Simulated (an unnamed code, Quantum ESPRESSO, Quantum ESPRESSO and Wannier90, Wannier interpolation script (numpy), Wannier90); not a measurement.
# 1T MoF2 monolayer: intrinsic spin Hall effect

Aim: the intrinsic spin Hall conductivity of 1T MoF2 monolayer and its change with filling.

Main program and level: Quantum ESPRESSO and Wannier90; PBE with U = 2 eV on Mo, plane waves, spinors with spin–orbit coupling; Wannier interpolation.

**1. Set-up**

The cell holds 3 atoms: 1 Mo and 2 F. Cell: a = 2.895 Å, b = 2.895 Å, c = 15.430 Å, α = 90.0°, β = 90.0°, γ = 120.0°. own sheet built from covalent radii, 13 A of vacuum; start for a relaxation. Vacuum lies along c.

 

**2. Coarse relaxation**

The built sheet is only a guess, so atoms and in-plane cell are relaxed first, cheaply: no spin–orbit coupling and a coarse mesh. The height of the cell is held.

input.yaml

```yaml
crystal:
  lattice:
    - [2.89492, 0.0, 0.0]
    - [-1.44746, 2.507074, 0.0]
    - [0.0, 0.0, 15.43]
  atoms:
    - { symbol: Mo, position: [0.0, 0.0, 0.5], spin: 2.0 }
    - { symbol: F, position: [0.33333333, 0.66666667, 0.57890393] }
    - { symbol: F, position: [0.66666667, 0.33333333, 0.42109607] }
magnetization:
  spin_polarized: true
kpoints:
  mp_grid: { grid: [7, 7, 1] }
scf:
  occupations: { method: fermi_dirac, width: 0.05 }
  max_iter: 100
hamiltonian:
  xc: pbe
  hubbard: { sites: [{ species: Mo, l: d, u_eff: 2.0 }] }
relax:
  adjacent_minimum: "off"
  f_tol: 0.05
  max_steps: 40
  cell: { fix: [c, alpha, beta] }
```

Run with:

```bash
$ dft run input.yaml --threads 4 --pin off --max-ram 10240MiB --backend cpu --events-out ev --progress --plain --runs-dir out
```

Numbers of over 12 decimals in the logs are rounded to 6 here.

The program printed:

```text
Mo: projections on atomic orbitals take those of the free atom [Ar 3d10] 4s2 4p6 4d5 5s1, of charge +0.00 (hamiltonian.pseudopotentials.projection_atoms); the dataset's partial waves leave at most 6.0e-6 of an orbital's norm unspanned inside its sphere
[...]
F+E_penalty+E_count = -6569.96118347 eV   max|allowed force component| = 3.291e-4 eV/Å   (the final SCF, on the basis selected at the relaxed cell)
  cell:  # Å, volume = 104.6226 Å³
    - [2.798108, 0.0, 0]
    - [-1.399054, 2.423233, 0]
    - [0, 0, 15.43]
  atoms:
    - { symbol: Mo, position: [0, 0, 0.500000] }
    - { symbol: F, position: [0.333333, 0.666667, 0.595264] }
    - { symbol: F, position: [0.666667, 0.333333, 0.404736] }
[key lines of the parts left out:]
SCF converged after 5 iterations
Magnetization: 0.2026 μB (14.1013 up, 13.8987 down)
Free energy (F): -6569.961183 eV
Fermi energy:    1.107257 eV
P = ⅓ Tr σ = -0.0033 GPa (-0.033 kbar)
```

Elapsed: 8.9 s, on 4 threads of Arm Neoverse V1, shared host; peak memory 0.4 GiB.

Step by step:

```csv
step,energy less that of the first step (eV),largest force component (eV/Å),pressure (GPa),volume (Å³)
1,0.0000,3.8578,7.12,111.99
2,-0.8523,0.7106,0.51,107.88
3,-0.8988,0.1102,0.67,102.85
4,-0.9048,0.0537,0.16,104.82
5,-0.9049,0.0040,0.02,104.85
6*,-0.8987,0.0045,-0.11,104.85
7,-0.8992,0.0003,0.00,104.62
8*,-0.8988,0.0003,0.00,104.62
```

Relaxation steps marked * repeat the geometry before them on a plane-wave basis chosen anew for their cell, so energy and pressure can jump there.

The run keeps the 12 symmetry operations that it works with, so distortions that break them were not tested.

```csv
cell as run,before,after,change
a (Å),2.895,2.798,-3.3 %
b (Å),2.895,2.798,-3.3 %
```

The atoms that moved most (Å, along periodic axes as changes of fractional coordinates times the final cell, across vacuum about the mean position):

```
atom     dx     dy      dz  length
  F3  0.000  0.000  -0.252   0.252
  F2  0.000  0.000   0.252   0.252
```

Final coordinates:

```cif
data_structure
_symmetry_space_group_name_H-M 'P 1'
_symmetry_Int_Tables_number 1
_cell_length_a 2.7981
_cell_length_b 2.7981
_cell_length_c 15.4300
_cell_angle_alpha 90.000
_cell_angle_beta 90.000
_cell_angle_gamma 120.000
_cell_volume 104.62
loop_
_atom_site_label
_atom_site_type_symbol
_atom_site_fract_x
_atom_site_fract_y
_atom_site_fract_z
_atom_site_occupancy
Mo1 Mo 0.00000 0.00000 0.50000 1
F2 F 0.33333 0.66667 0.59526 1
F3 F 0.66667 0.33333 0.40474 1
```

**3. Relaxation**

A finer mesh and a tighter force limit carry the relaxation on; a new start also renews the basis for the changed cell.

input.yaml, the sections that differ from step 2:

```yaml
crystal:
  lattice:
    - [2.7981081461, 0.0, 0.0]
    - [-1.399054073, 2.423232737, 0.0]
    - [0.0, 0.0, 15.43]
  atoms:
    - { symbol: Mo, position: [0.0, 0.0, 0.5], spin: 2.0 }
    - { symbol: F, position: [0.3333333333, 0.6666666667, 0.5952639598] }
    - { symbol: F, position: [0.6666666667, 0.3333333333, 0.4047360402] }
kpoints:
  mp_grid: { grid: [10, 10, 1] }
relax:
  adjacent_minimum: "off"
  f_tol: 0.01
  max_steps: 60
  cell: { fix: [c, alpha, beta] }
# magnetization, scf, hamiltonian: as in step 2
```

The program printed:

```text
[...]
Crystal: 3 atoms, lattice volume = 104.623 Å³
Basis set: ecut = 420 eV, 2067 PW (Γ), exchange–correlation on 40×40×216 points (8 copies of the dense FFT grid, shifted against one another)
Bands: 19, of which v1, the nominal top of the filled ones, is band 14 counted from 1 (13 counted from 0)
Symmetry: 12 space group operations
[...]
Occupation matrices written to <dir>
--- Relaxed structure (3 steps of the walk, 3 accepted, 1 SCFs on fresh bases) ---
[...]
cell:  # Å, volume = 104.2668 Å³
    - [2.793347, -2.8818391204784893e-11, 0]
    - [-1.396673, 2.419109, 0]
    - [0, 0, 15.43]
  atoms:
    - { symbol: Mo, position: [0, 0, 0.500000] }
    - { symbol: F, position: [0.333333, 0.666667, 0.595515] }
    - { symbol: F, position: [0.666667, 0.333333, 0.404485] }
[key lines of the parts left out:]
SCF converged after 5 iterations
Magnetization: -0.0000 μB (14.0000 up, 14.0000 down)
Free energy (F): -6569.959312 eV
Fermi energy:    1.244030 eV
P = ⅓ Tr σ = -0.0095 GPa (-0.095 kbar)
```

Elapsed: 6.9 s, on 4 threads; peak memory 0.42 GiB.

The steps of the relaxation:

| step | energy less that of the first step (eV) | largest force component (eV/Å) | pressure (GPa) | volume (Å³) |
| --- | --- | --- | --- | --- |
| 1 | 0.0000 | 0.0400 | -0.06 | 104.62 |
| 2 | -0.0011 | 0.0327 | 0.06 | 103.97 |
| 3 | -0.0009 | 0.0002 | 0.00 | 104.27 |
| 4* | -0.0003 | 0.0002 | -0.01 | 104.27 |

Relaxation steps marked * repeat the geometry before them on a plane-wave basis chosen anew for their cell, so energy and pressure can jump there.

The run keeps the 12 symmetry operations that it works with, so distortions that break them were not tested.

| cell as run | before | after | change |
| --- | --- | --- | --- |
| a (Å) | 2.798 | 2.793 | -0.2 % |
| b (Å) | 2.798 | 2.793 | -0.2 % |

The relaxed structure:

```xyz
3
Lattice="2.7933 0.0000 0.0000 -1.3967 2.4191 0.0000 0.0000 0.0000 15.4300" Properties=species:S:1:pos:R:3
Mo    0.0000    0.0000    7.7150
F     0.0000    1.6127    9.1888
F     1.3967    0.8064    6.2412
```

The net moment goes from 0.20 to 0.00 μB between the two meshes, so the state isn't converged in the mesh.

The relaxations use PAW potentials, the runs below norm-conserving ones.

**4. The state with spin–orbit coupling**

Anomalous and spin Hall currents need spin–orbit coupling here, so the states are spinors from the start. The run fixes the density and the energy scale for the windows of the Wannier step. With the coupling on, the direction of the moments lowers the symmetry and decides which components may be finite.

Starting order: parallel moments, majority spin along (0.00, 0.00, 1.00).

scf.in

```
&control
  calculation = 'scf', prefix = 'w', outdir = './tmp', pseudo_dir = './pseudo'
/
&system
  ibrav = 0, nat = 3, ntyp = 2
  ecutwfc = 71
  occupations = 'smearing', smearing = 'fd', degauss = 0.003675
  nbnd = 39
  noncolin = .true., lspinorb = .true.
  starting_magnetization(1) = 0.214, angle1(1) = 0.0000, angle2(1) = 0.0000
/
&electrons
  conv_thr = 1e-09, mixing_beta = 0.4, mixing_mode = 'plain', electron_maxstep = 100
/
CELL_PARAMETERS angstrom
 2.79334653 -0.00000000 -0.00000000
 -1.39667326 2.41910905 0.00000000
 -0.00000000 0.00000000 15.43000000
ATOMIC_SPECIES
 Mo 1.0 Mo.upf
 F 1.0 F.upf
ATOMIC_POSITIONS crystal
 Mo -0.00000000 -0.00000000 0.50000000
 F 0.33333333 0.66666667 0.59551546
 F 0.66666667 0.33333333 0.40448454
K_POINTS automatic
 9 9 1 0 0 0
HUBBARD ortho-atomic
 U Mo-4d 2.0
```

Run with:

```bash
$ OMP_NUM_THREADS=1 mpirun -n 4 pw.x -nk 4 -in scf.in > scf.out
```

The program printed:

```text
[excerpt: banner, timings and solver notes left out]
Program PWSCF v.7.5 starts
     bravais-lattice index     =            0
     lattice parameter (alat)  =       5.2787  a.u.
     unit-cell volume          =     703.6275 (a.u.)^3
     number of atoms/cell      =            3
     number of atomic types    =            2
     number of electrons       =        28.00
     number of Kohn-Sham states=           39
     kinetic-energy cutoff     =      71.0000  Ry
     charge density cutoff     =     284.0000  Ry
     scf convergence threshold =      1.0E-09
     mixing beta               =       0.4000
     number of iterations used =            8  plain     mixing
     Exchange-correlation= PBE
                           (   1   4   3   4   0   0   0)
     Noncollinear calculation with spin-orbit
     Hubbard projectors: ortho-atomic
     Hubbard parameters of DFT+U (Dudarev formulation) in eV:
     U(Mo-4d) =  2.0000
     Internal variables: lda_plus_u =T, lda_plus_u_kind = 0
     Internal variables: orbital_resolved =F, hub_pot_fix =F, apply_U = F
     celldm(1)=   5.278660  celldm(2)=   0.000000  celldm(3)=   0.000000
     celldm(4)=   0.000000  celldm(5)=   0.000000  celldm(6)=   0.000000
     crystal axes: (cart. coord. in units of alat)
               a(1) = (   1.000000  -0.000000  -0.000000 )
               a(2) = (  -0.500000   0.866025   0.000000 )
               a(3) = (  -0.000000   0.000000   5.523840 )
     reciprocal axes: (cart. coord. in units 2 pi/alat)
               b(1) = (  1.000000  0.577350  0.000000 )
               b(2) = (  0.000000  1.154701  0.000000 )
               b(3) = (  0.000000  0.000000  0.181033 )
     PseudoPot. # 1 for Mo read from file:
     ./pseudo/Mo.upf
     Pseudo is Norm-conserving + core correction, Zval = 14.0
     Generated using ONCVPSP code by D. R. Hamann
     PseudoPot. # 2 for F  read from file:
     ./pseudo/F.upf
     Pseudo is Norm-conserving + core correction, Zval =  7.0
     Generated using ONCVPSP code by D. R. Hamann
     atomic species   valence    mass     pseudopotential
     Mo               14.00     1.00000     Mo( 1.00)
     F                 7.00     1.00000     F ( 1.00)
     12 Sym. Ops., with inversion, found
   Cartesian axes
     site n.     atom                  positions (alat units)
         1        Mo     tau(   1) = (   0.0000000   0.0000000   2.7619201  )
[... cut ...]
    -1.6245  -1.5090  -0.9295  -0.6605   2.2572   2.4516   2.7394   2.7852
     3.1984   3.3013   7.1856   7.2597   9.2030   9.2052   9.2206
          k = 0.2222 0.5132 0.0000 (  7133 PWs)   bands (ev):
   -61.2297 -61.1271 -37.2327 -37.2318 -34.9291 -34.9172 -34.6341 -34.6040
   -24.5103 -24.5037 -24.3637 -24.3566  -7.6594  -7.6229  -7.1579  -7.1389
    -6.8707  -6.8532  -6.5273  -6.5049  -6.2884  -6.2641  -5.9782  -5.9654
    -1.7283  -1.5831   0.2137   0.3954   1.8723   2.1708   2.8456   2.9043
     3.1977   3.2676   9.6573   9.7261  11.1583  11.1625  11.2688
          k = 0.3333 0.5774 0.0000 (  7155 PWs)   bands (ev):
   -61.2178 -61.1152 -37.2419 -37.2408 -34.8543 -34.8337 -34.7678 -34.7648
   -24.4307 -24.4242 -24.4039 -24.3970  -7.3004  -7.2995  -7.2820  -7.2806
    -7.0837  -7.0351  -6.4509  -6.4338  -6.4124  -6.3941  -6.2085  -6.1975
    -0.5478  -0.4496  -0.4224  -0.3334   1.3117   1.7136   2.9995   3.0285
     3.0559   3.0860  12.0582  12.1367  12.4850  12.5279  12.5910
     the Fermi energy is     0.8287 ev
!    total energy              =    -239.02073620 Ry
     estimated scf accuracy    <          3.8E-10 Ry
     smearing contrib. (-TS)   =      -0.00063448 Ry
     internal energy E=F+TS    =    -239.02010172 Ry
     The total energy is F=E-TS. E is the sum of the following terms:
     one-electron contribution =   -1162.51578022 Ry
     hartree contribution      =     585.39746689 Ry
     xc contribution           =     -42.72797606 Ry
     ewald contribution        =     380.68686464 Ry
     Hubbard energy            =       0.13932302 Ry
     total magnetization       =    -0.00    -0.00     0.16 Bohr mag/cell
     absolute magnetization    =     0.17 Bohr mag/cell
     convergence has been achieved in  22 iterations
     XML data file, charge density, pseudopotentials, collected wavefunctions
     Called by init_run:
     Called by electrons:
     Called by c_bands:
     Called by *egterg:
     Called by h_psi:
     General routines
     Parallel routines
     Hubbard U routines
=------------------------------------------------------------------------------=
   JOB DONE.
=------------------------------------------------------------------------------=
Note: The following floating-point exceptions are signalling: IEEE_UNDERFLOW_FLAG
Note: The following floating-point exceptions are signalling: IEEE_UNDERFLOW_FLAG
Note: The following floating-point exceptions are signalling: IEEE_UNDERFLOW_FLAG
Note: The following floating-point exceptions are signalling: IEEE_UNDERFLOW_FLAG
Note: The following floating-point exceptions are signalling: IEEE_UNDERFLOW_FLAG
Note: The following floating-point exceptions are signalling: IEEE_UNDERFLOW_FLAG
Note: The following floating-point exceptions are signalling: IEEE_UNDERFLOW_FLAG
```

This step gave:

```
Fermi energy           : 0.8287 eV
magnetization          : 0, 0, 0.16 μB
absolute magnetization : 0.17 μB
```

Spin moment in the sphere by atom:

```csv
atom,x (μB),y (μB),z (μB),size
Mo1,0.000,0.000,0.104,0.104
F2,0.000,0.000,0.004,0.004
F3,0.000,0.000,0.004,0.004
```

The largest moment falls to 0.10 μB, under the 0.15 μB that was set as the limit, so the next steps treat the state as non-magnetic and average over time reversal.

**5. States along a path**

A path that lies mostly off the mesh serves as the test of the interpolation.

bands.in

```
&control
  calculation = 'bands', prefix = 'w', outdir = './tmp', pseudo_dir = './pseudo', verbosity = 'low'
/
&system
  ibrav = 0, nat = 3, ntyp = 2
  ecutwfc = 71
  occupations = 'smearing', smearing = 'fd', degauss = 0.003675
  nbnd = 39
  noncolin = .true., lspinorb = .true.
  starting_magnetization(1) = 0.214, angle1(1) = 0.0000, angle2(1) = 0.0000
/
&electrons
  conv_thr = 1e-09, mixing_beta = 0.4, mixing_mode = 'plain', electron_maxstep = 100, diago_full_acc = .true.
/
CELL_PARAMETERS angstrom
 2.79334653 -0.00000000 -0.00000000
 -1.39667326 2.41910905 0.00000000
 -0.00000000 0.00000000 15.43000000
ATOMIC_SPECIES
 Mo 1.0 Mo.upf
 F 1.0 F.upf
ATOMIC_POSITIONS crystal
 Mo -0.00000000 -0.00000000 0.50000000
 F 0.33333333 0.66666667 0.59551546
 F 0.66666667 0.33333333 0.40448454
K_POINTS crystal_b
4
 0.00000000 0.00000000 0.00000000 10
 0.50000000 0.00000000 -0.00000000 10
 0.33333333 0.33333333 0.00000000 10
 0.00000000 0.00000000 0.00000000 10
HUBBARD ortho-atomic
 U Mo-4d 2.0
```

Run with:

```bash
$ OMP_NUM_THREADS=1 mpirun -n 4 pw.x -nk 4 -in bands.in > bands.out
```

The program printed:

```text
[excerpt: banner, timings and solver notes left out]
[banner, memory and clock lines left out]
     bravais-lattice index     =            0
     lattice parameter (alat)  =       5.2787  a.u.
     unit-cell volume          =     703.6275 (a.u.)^3
     number of atoms/cell      =            3
     number of atomic types    =            2
     number of electrons       =        28.00
     number of Kohn-Sham states=           39
     kinetic-energy cutoff     =      71.0000  Ry
     charge density cutoff     =     284.0000  Ry
     Exchange-correlation= PBE
[...]
     Hubbard U routines
Note: The following floating-point exceptions are signalling: IEEE_UNDERFLOW_FLAG
Note: The following floating-point exceptions are signalling: IEEE_UNDERFLOW_FLAG
Note: The following floating-point exceptions are signalling: IEEE_UNDERFLOW_FLAG
Note: The following floating-point exceptions are signalling: IEEE_UNDERFLOW_FLAG
Note: The following floating-point exceptions are signalling: IEEE_UNDERFLOW_FLAG
Note: The following floating-point exceptions are signalling: IEEE_UNDERFLOW_FLAG
Note: The following floating-point exceptions are signalling: IEEE_UNDERFLOW_FLAG
```

**6. Non-self-consistent run**

This interface needs every point of a uniform mesh, without symmetry, and many empty states for the outer window.

nscf.in

```
&control
  calculation = 'nscf', prefix = 'w', outdir = './tmp', pseudo_dir = './pseudo', verbosity = 'low'
/
&system
  ibrav = 0, nat = 3, ntyp = 2
  ecutwfc = 71
  occupations = 'smearing', smearing = 'fd', degauss = 0.003675
  nbnd = 102
  noncolin = .true., lspinorb = .true.
  starting_magnetization(1) = 0.214, angle1(1) = 0.0000, angle2(1) = 0.0000
  nosym = .true., noinv = .true.
/
&electrons
  conv_thr = 1e-09, mixing_beta = 0.4, mixing_mode = 'plain', electron_maxstep = 100, diago_full_acc = .true.
/
CELL_PARAMETERS angstrom
 2.79334653 -0.00000000 -0.00000000
 -1.39667326 2.41910905 0.00000000
 -0.00000000 0.00000000 15.43000000
ATOMIC_SPECIES
 Mo 1.0 Mo.upf
 F 1.0 F.upf
ATOMIC_POSITIONS crystal
 Mo -0.00000000 -0.00000000 0.50000000
 F 0.33333333 0.66666667 0.59551546
 F 0.66666667 0.33333333 0.40448454
K_POINTS crystal
36
 0.0000000000 0.0000000000 0.0000000000 0.02777778
 0.0000000000 0.1666666667 0.0000000000 0.02777778
 0.0000000000 0.3333333333 0.0000000000 0.02777778
 ... (the rest of the uniform mesh)
HUBBARD ortho-atomic
 U Mo-4d 2.0
```

Run with:

```bash
$ OMP_NUM_THREADS=1 mpirun -n 4 pw.x -nk 4 -in nscf.in > nscf.out
```

The program printed:

```text
[excerpt: banner, timings and solver notes left out]
[banner, memory and clock lines left out]
     bravais-lattice index     =            0
     lattice parameter (alat)  =       5.2787  a.u.
     unit-cell volume          =     703.6275 (a.u.)^3
     number of atoms/cell      =            3
     number of atomic types    =            2
     number of electrons       =        28.00
     number of Kohn-Sham states=          102
     kinetic-energy cutoff     =      71.0000  Ry
     charge density cutoff     =     284.0000  Ry
[...]
Hubbard U routines
Note: The following floating-point exceptions are signalling: IEEE_UNDERFLOW_FLAG
Note: The following floating-point exceptions are signalling: IEEE_UNDERFLOW_FLAG
Note: The following floating-point exceptions are signalling: IEEE_UNDERFLOW_FLAG
Note: The following floating-point exceptions are signalling: IEEE_UNDERFLOW_FLAG
Note: The following floating-point exceptions are signalling: IEEE_UNDERFLOW_FLAG
Note: The following floating-point exceptions are signalling: IEEE_UNDERFLOW_FLAG
Note: The following floating-point exceptions are signalling: IEEE_UNDERFLOW_FLAG
[key lines of the parts left out:]
the Fermi energy is     0.7363 ev
```

**7. The interface to Wannier90**

Overlaps between neighbouring points give spreads and the position operator; the spin matrices serve the spin current.

pw2wan.in

```
&inputpp
  outdir = './tmp', prefix = 'w', seedname = 'w'
  write_mmn = .true., write_amn = .true., write_spn = .true., spn_formatted = .true.
/
```

Run with:

```bash
$ OMP_NUM_THREADS=1 mpirun -n 4 pw2wannier90.x -in pw2wan.in > pw2wannier90.out
```

The program printed:

```text
[excerpt: banner, timings and solver notes left out]
[banner, memory and clock lines left out]
     Reading nscf_save data
     ./tmp/w.save/
     IMPORTANT: XC functional enforced from input :
     Exchange-correlation= PBE
                           (   1   4   3   4   0   0   0)
     Any further DFT definition will be discarded
     Please, verify this is what you really want
     Reading collected, re-writing distributed wavefunctions
      Spin CASE ( non-collinear )
  Wannier mode is: standalone
  -----------------
  *** Reading nnkp
  -----------------
[...]
0.000000    0.000000    2.761920  2  1  1    1.000000
[... cut ...]
  *** Compute  A projections
  Number of local k points =       36
  AMN calculated
  ---------------
  *** Compute  M
  ---------------
  Number of local k points =       36
  MMN calculated
  ------------------
  *** Compute  Spin
  ------------------
  Number of local k points =       36
  SPIN calculated
  *** Orbital terms are not computed
  *** SHC terms are not computed
  ----------------
  *** Write bands
  ----------------
  *** Plot info is not printed
  *** Parity info is not printed
  ------------
  *** Stop pp
  ------------
     Internal routines:
     Internal routines:
```

(Continued in part 2 of 2.)

[Logs and program files are shortened in this print: banners, set-up blocks, solver, clock and traceback lines can be left out without a mark of their own.]

[Logs are printed without paths, hosts, clocks, repeated set-up lines and the standing remarks that a program may print on its own settings, such as how far it seeks lower states.]

[Hosts, paths, dates, database ids (printed as entryN), source tags and the programs' standing remarks are cut or masked in the printed files.]

[Where a cell is said to come from a database of computed structures, the database is the Materials Project.]

[Lattice constants of own cells that a recipe calls measured were typed without a cited source.]
